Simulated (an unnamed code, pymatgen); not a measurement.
## What cell gives these lines?

A single-phase powder gives the lines below with neutrons of λ = 1.594 Å. Its formula is AgRuS2. Its calculated density is 5.82 g/cm³.

The pattern is calculated, not measured: kinematic powder neutron diffraction, constant wavelength, bound coherent scattering lengths of natural elements, Lorentz factor 1/(sin² θ cos θ), nuclear scattering alone (pymatgen; no thermal factor). Listed are lines of intensity 1 or more between 0° and 80°, the first 20.

2θ in degrees (relative intensity): 12.573 (20), 25.301 (34), 30.338 (1.1), 31.011 (83), 32.957 (94), 38.356 (3.3), 39.902 (28), 44.506 (39), 49.667 (100), 51.953 (11), 53.901 (92), 55.299 (32), 55.583 (7.4), 60.445 (43), 61.356 (12), 63.496 (24), 64.642 (30), 66.392 (1.3), 68.077 (7.8), 69.125 (12)

Find the lattice, the cell and the symmetry.

A cell with hexagonal axes accounts for every line: 1/d² = 4(h² + hk + k²)/(3a²) + l²/c². Least squares over the listed lines gives 4/(3a²) = 0.107789 and 1/c² = 0.004719 Å⁻².

| 2θ (°) | 1/d² obs | hkl | 1/d² calc |
| --- | --- | --- | --- |
| 12.573 | 0.01888 | 002 | 0.01888 |
| 25.301 | 0.07551 | 004 | 0.07551 |
| 30.338 | 0.10779 | 100 | 0.10779 |
| 31.011 | 0.11251 | 101 | 0.11251 |
| 32.957 | 0.12667 | 102 | 0.12667 |
| 38.356 | 0.16989 | 006 | 0.16989 |
| 39.902 | 0.18329 | 104 | 0.18329 |
| 44.506 | 0.22577 | 105 | 0.22577 |
| 49.667 | 0.27768 | 106 | 0.27768 |
| 51.953 | 0.30202 | 008 | 0.30202 |
| 53.901 | 0.32337 | 110 | 0.32337 |
| 55.299 | 0.33903 | 107 | 0.33903 |
| 55.583 | 0.34224 | 112 | 0.34224 |
| 60.445 | 0.39888 | 114 | 0.39887 |
| 61.356 | 0.40981 | 108 | 0.40981 |
| 63.496 | 0.43587 | 201 | 0.43588 |
| 64.642 | 0.45003 | 202 | 0.45003 |
| 66.392 | 0.47191 | 0 0 10 | 0.47191 |
| 68.077 | 0.49325 | 116 | 0.49326 |
| 69.125 | 0.50666 | 204 | 0.50666 |

Cell: a = 3.5171 Å, c = 14.5569 Å; volume 155.9 Å³.

In the true structure no condition holds for general hkl: the lattice is primitive. Further conditions: hhl: l=2n (conditions on zones mark glide planes, those on rows screw axes). Absences alone leave P31c, P-31c, P6_3mc, P-62c and P6_3/mmc; intensities must choose among them.

Z = ρV/(1.6605 M) = 5.82 × 155.9/(1.6605 × 273.07) = 2.00, so Z = 2.

The pattern was computed from this structure, AgRuS2, P6_3/mmc (no. 194):

| site | atom | x | y | z |
| --- | --- | --- | --- | --- |
| 2c | Ag | 1/3 | 2/3 | 1/4 |
| 2a | Ru | 0 | 0 | 0 |
| 4f | S | 1/3 | 2/3 | 0.0852 |

A made-up structure: cell and coordinates come from a PBE relaxation of a made-up starting structure.

Wall times of the underlying runs (AgRuS2), all on 4 threads of AMD EPYC 9R45 (Zen 5), shared host:

| program | run | level | atoms | k-mesh | cutoff | wall time |
| --- | --- | --- | --- | --- | --- | --- |
| pymatgen | neutron powder pattern | – | – | – | – | 1.2 s |
| unnamed code | cell relaxation | PBE | 8 | 8×8×2 | 420 eV | 10 s |

[A formula made up here can match a known compound.]
